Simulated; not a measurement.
# Simulated STM of Ir(100)-p(2x2)-S, hollow site, part 3 of 3

Aim: Tersoff-Hamann images and vacuum spectra of Ir(100)-p(2x2)-S, hollow site.

Plane-wave DFT, PBEsol, built-in PAW (the session's first sound run).

So far. Step 2 (Relaxing the slab): The work function of the upper face is 5.30 eV. Step 3 (Images and spectra): Over the biases and setpoints the corrugation runs from 0.40 to 1.3 Å.

## 4. Varying the input

Level of this step: plane-wave DFT, PBEsol, built-in PAW; Tersoff-Hamann images.

A run with a changed input: it repeats the earlier run that gave the images with kpoints.mp_grid.grid from [12, 12, 1] to [3, 3, 1]; its output block differs too.

Contents of input.yaml:

```yaml
crystal:
  lattice:
    - [5.4305800795, 0.0, 0.0]
    - [0.0, 5.4305800795, 0.0]
    - [0.0, 0.0, 24.3747024494]
  atoms:
    - { symbol: Ir, position: [0.25, 0.25, 0.3487222056] }
    - { symbol: Ir, position: [0.25, 0.75, 0.3487222056] }
    - { symbol: Ir, position: [0.75, 0.25, 0.3487222056] }
    - { symbol: Ir, position: [0.75, 0.75, 0.3487222056] }
    - { symbol: Ir, position: [0.0, 0.0, 0.427492398] }
    - { symbol: Ir, position: [0.0, 0.5, 0.427492398] }
    - { symbol: Ir, position: [0.5, 0.0, 0.427492398] }
    - { symbol: Ir, position: [0.5, 0.5, 0.427492398] }
    - { symbol: Ir, position: [0.25, 0.25, 0.5047737742] }
    - { symbol: Ir, position: [0.25, 0.75, 0.5060806866] }
    - { symbol: Ir, position: [0.75, 0.25, 0.5060806866] }
    - { symbol: Ir, position: [0.75, 0.75, 0.5063565929] }
    - { symbol: Ir, position: [-0.0012335631, -0.0012335631, 0.5826211049] }
    - { symbol: Ir, position: [-0.0012335631, 0.5012335631, 0.5826211049] }
    - { symbol: Ir, position: [0.5012335631, -0.0012335631, 0.5826211049] }
    - { symbol: Ir, position: [0.5012335631, 0.5012335631, 0.5826211049] }
    - { symbol: S, position: [0.25, 0.25, 0.6393889471] }
kpoints:
  mp_grid: { grid: [3, 3, 1] }
hamiltonian:
  xc: pbesol
scf:
  occupations: { method: fermi_dirac, width: 0.05 }
  convergence: { dr2_threshold: 1.0e-09 }
  n_extra_bands: 33
efield:
  axis: 3
  dipole_correction: true
  ramp_position: 0.97
  ramp_width: 0.06
output:
  band_densities: [{ e_range: [-0.5, 0] }, { e_range: [0, 0.5] }]
  write_potential: true
  write_density: true
  volumetric_format: npy
```

Command:

```
$ dft run input.yaml --threads 4 --pin off --max-ram 6144MiB --backend cpu --events-out ev --progress --plain --runs-dir out
```

Numbers of over 12 decimals in the logs are rounded to 6 here.

Output:

```text
[...]
Crystal: 17 atoms, lattice volume = 718.839 Å³
Basis set: ecut = 420 eV, 13997 PW (Γ)
Bands: 172, of which v1, the nominal top of the filled ones, is band 139 counted from 1 (138 counted from 0)
Symmetry: 8 space group operations
[...]
k-points: 3 of 9
[...]
SCF iter   1: F=—  HF=-189659.955870 eV  |F-HF|=—  |Δ(HF+E_count)|=         —  Δρ=9.09e-3  dr2=2.62e0  ethr=1.77e-3  p=0.085 e·Å  D=2.13e-2 V/Å  ΔV_dip=-0.52 eV  dr2_dipole=1.12e-3  V_vac-E_F(+/−)=4.80/5.32 eV  ⟨swp⟩=8.3  Hψ=2163  notcnv=0  defer=25
[...]
SCF iter  13: F=-189659.800530 eV  HF=-189659.800530 eV  |F-HF|=3.78e-10  |Δ(HF+E_count)|=   1.86e-9  Δρ=1.01e-7  dr2=1.25e-10  ethr=1.00e-12  p=0.060 e·Å  D=1.51e-2 V/Å  ΔV_dip=-0.37 eV  dr2_dipole=1.42e-11  V_vac-E_F(+/−)=5.31/5.68 eV  ⟨swp⟩=20.7  Hψ=2061  notcnv=0
SCF 1 converged in 13 iterations: F = -189659.800530 eV  dr2 = 1.25e-10
[...]
SCF converged after 13 iterations
Free energy (F): -189659.800530 eV
[...]
Internal energy: -189659.603488 eV  (E = F + TS)
E sigma→0 (E₀):  -189659.702009 eV
Entropy (-TS):   -0.197042 eV (-11.591 meV/atom)
Fermi energy:    4.579095 eV
Dipole field:    D = 0.015076 V/Å  (p = 0.059890 e·Å, saw-weighted, corrected)
Work function:   Φ+ = 5.3150 eV   Φ− = 5.6824 eV
[...]
--- Band table (eV) ---
  k-point 0: bands = [... 135 lower, 4.9509, 5.0286, 5.0286, 5.0944, 5.1633, 5.3307, 5.3376, 5.3939, ... 29 higher]
  k-point 1: bands = [... 135 lower, 4.4343, 4.5409, 4.5624, 4.6810, 4.7592, 4.7854, 4.9405, 5.2042, ... 29 higher]
  k-point 2: bands = [... 135 lower, 4.0675, 4.0913, 4.1092, 4.2429, 4.3282, 4.4198, 4.5576, 4.6739, ... 29 higher]
--- Band densities, each state counted as filled ---
  window                                       electrons  max residual (eV)  cut levels
  e_range: [-0.5, 0]                           11.111111             3.0e-6           0
  e_range: [0, 0.5]                             8.888889             1.1e-5           0
```

Wall time 22 s (4 threads of Arm Neoverse V1, shared host); peak memory 1.8 GiB; 87 s of CPU time.

| quantity | this run | earlier run | difference |
| --- | --- | --- | --- |
| work function, upper face (eV) | 5.315 | 5.302 | 0.013 |
| work function, lower face (eV) | 5.682 | 5.657 | 0.025 |
| dipole along the normal (e·Å) | 0.05989 | 0.05790 | 0.0020 |
| decay constant at -0.5 V (Å⁻¹) | 1.389 | 1.359 | 0.031 |
| corrugation at -0.5 V, setpoint from 3 Å (Å) | 1.066 | 0.8851 | 0.18 |
| decay constant at +0.5 V (Å⁻¹) | 1.439 | 1.352 | 0.087 |
| corrugation at +0.5 V, setpoint from 3 Å (Å) | 1.097 | 0.9592 | 0.14 |

What moves beyond 0.01 in its unit (for the dipole 0.5 % and 5e-5 e·Å, for corrugations under 0.1 Å a tenth of their size): corrugation at -0.5 V, setpoint from 3 Å (+0.18 Å), corrugation at +0.5 V, setpoint from 3 Å (+0.137 Å), decay constant at +0.5 V (+0.0869 Å⁻¹), dipole along the normal (+0.00199 e·Å) and decay constant at -0.5 V (+0.0306 Å⁻¹), among others.

The change shows in the results, which are not taken further.

## 5. A changed input

An input spoilt on purpose, to show how the run answers: it repeats the earlier run that gave the images with kpoints.mp_grid.grid from [12, 12, 1] to [1, 1, 1], and scf.max_iter set to 100; its output block differs too.

input.yaml, as its differences from that of step 4:

```diff
@@ -24,3 +24,3 @@
 kpoints:
-  mp_grid: { grid: [3, 3, 1] }
+  mp_grid: { grid: [1, 1, 1] }
 hamiltonian:
@@ -31,2 +31,3 @@
   n_extra_bands: 33
+  max_iter: 100
 efield:
```

Output:

```text
[...]
Crystal: 17 atoms, lattice volume = 718.839 Å³
Basis set: ecut = 420 eV, 13997 PW (Γ)
Bands: 172, of which v1, the nominal top of the filled ones, is band 139 counted from 1 (138 counted from 0)
Symmetry: 8 space group operations
[...]
k-points: 1
[...]
SCF iter   1: F=—  HF=-189644.296455 eV  |F-HF|=—  |Δ(HF+E_count)|=         —  Δρ=3.70e-2  dr2=1.95e1  ethr=1.77e-3  p=0.085 e·Å  D=2.13e-2 V/Å  ΔV_dip=-0.52 eV  dr2_dipole=4.73e0  V_vac-E_F(+/−)=4.22/4.74 eV  ⟨swp⟩=10.0  Hψ=717  notcnv=0  defer=3
[...]
SCF iter  18: F=-189641.692027 eV  HF=-189641.692027 eV  |F-HF|=1.16e-9  |Δ(HF+E_count)|=   1.34e-9  Δρ=1.92e-7  dr2=9.31e-10  ethr=1.00e-12  p=0.004 e·Å  D=1.03e-3 V/Å  ΔV_dip=-0.03 eV  dr2_dipole=9.75e-11  V_vac-E_F(+/−)=5.58/5.61 eV  ⟨swp⟩=28.0  Hψ=797  notcnv=0
SCF 1 converged in 18 iterations: F = -189641.692027 eV  dr2 = 9.31e-10
[...]
SCF converged after 18 iterations
Free energy (F): -189641.692027 eV
[...]
Internal energy: -189641.326429 eV  (E = F + TS)
E sigma→0 (E₀):  -189641.509228 eV
Entropy (-TS):   -0.365597 eV (-21.506 meV/atom)
Fermi energy:    4.754236 eV
Dipole field:    D = 0.001037 V/Å  (p = 0.004120 e·Å, saw-weighted, corrected)
Work function:   Φ+ = 5.5808 eV   Φ− = 5.6061 eV
[...]
--- Band table (eV) ---
  k-point 0: bands = [... 135 lower, 4.6262, 4.7007, 4.7007, 4.7057, 4.7331, 4.8488, 4.9115, 4.9115, ... 29 higher]
--- Band densities, each state counted as filled ---
  window                                       electrons  max residual (eV)  cut levels
  e_range: [-0.5, 0]                           12.000000             3.1e-6           0
  e_range: [0, 0.5]                            12.000000             1.4e-5           0
```

Run time: 6.1 s. Hardware: 4 threads; peak memory 0.73 GiB; 22 s of CPU time.

| quantity | this run | earlier run | difference |
| --- | --- | --- | --- |
| work function, upper face (eV) | 5.581 | 5.302 | 0.28 |
| work function, lower face (eV) | 5.606 | 5.657 | -0.051 |
| dipole along the normal (e·Å) | 0.004120 | 0.05790 | -0.054 |
| decay constant at -0.5 V (Å⁻¹) | 1.517 | 1.359 | 0.16 |
| corrugation at -0.5 V, setpoint from 3 Å (Å) | 1.451 | 0.8851 | 0.57 |
| decay constant at +0.5 V (Å⁻¹) | 1.184 | 1.352 | -0.17 |
| corrugation at +0.5 V, setpoint from 3 Å (Å) | 0.7562 | 0.9592 | -0.20 |

What moves beyond 0.01 in its unit (for the dipole 0.5 % and 5e-5 e·Å, for corrugations under 0.1 Å a tenth of their size): dipole along the normal (-0.0538 e·Å), corrugation at -0.5 V, setpoint from 3 Å (+0.566 Å), work function, upper face (+0.279 eV), corrugation at +0.5 V, setpoint from 3 Å (-0.203 Å) and decay constant at +0.5 V (-0.169 Å⁻¹), among others.

The fault (one k-point for a small cell) shows in the results, which are not taken further.

## 6. What came out

```json
{
 "work function": "5.30 eV",
 "filled states, sample bias -0.1 V, setpoint the mean density at 3 Å": "corrugation 0.90 Å, highest over S",
 "filled states, sample bias -0.1 V, setpoint the mean density at 5 Å": "corrugation 0.62 Å, highest over S",
 "filled states, sample bias -0.5 V, setpoint the mean density at 3 Å": "corrugation 0.89 Å, highest over S",
 "filled states, sample bias -0.5 V, setpoint the mean density at 5 Å": "corrugation 0.54 Å, highest over S",
 "filled states, sample bias -1 V, setpoint the mean density at 3 Å": "corrugation 0.91 Å, highest over S",
 "filled states, sample bias -1 V, setpoint the mean density at 5 Å": "corrugation 0.53 Å, highest over S",
 "empty states, sample bias +0.1 V, setpoint the mean density at 3 Å": "corrugation 1.3 Å, highest over S",
 "empty states, sample bias +0.1 V, setpoint the mean density at 5 Å": "corrugation 0.74 Å, highest over S",
 "empty states, sample bias +0.5 V, setpoint the mean density at 3 Å": "corrugation 0.96 Å, highest over S",
 "empty states, sample bias +0.5 V, setpoint the mean density at 5 Å": "corrugation 0.48 Å, highest over S",
 "empty states, sample bias +1 V, setpoint the mean density at 3 Å": "corrugation 0.87 Å, highest over S",
 "empty states, sample bias +1 V, setpoint the mean density at 5 Å": "corrugation 0.40 Å, highest over S"
}
```

**Reading.** The bright spots lie over S in the filled states and over S in the empty states, with corrugations from 0.40 to 1.3 Å. Between 3 and 5 Å the density falls as exp(−2κz) with κ from 1.29 to 1.40 Å⁻¹, so the current drops by a factor of 13 to 17 per ångström. Windows of 0.1 eV or less hold few states of the mesh, so their images are sensitive to sampling. The Tersoff-Hamann model takes an s-wave tip and leaves out forces between tip and sample. The in-plane cell was held at the value typed in, not relaxed. Spin-orbit coupling is left out, which matters for the bands of elements this heavy.

[Logs are printed without paths, hosts, clocks, repeated set-up lines and the standing remarks that a program may print on its own settings, such as how far it seeks lower states.]

[Hosts, paths, dates, database ids (printed as entryN), source tags and the programs' standing remarks are cut or masked in the printed files.]
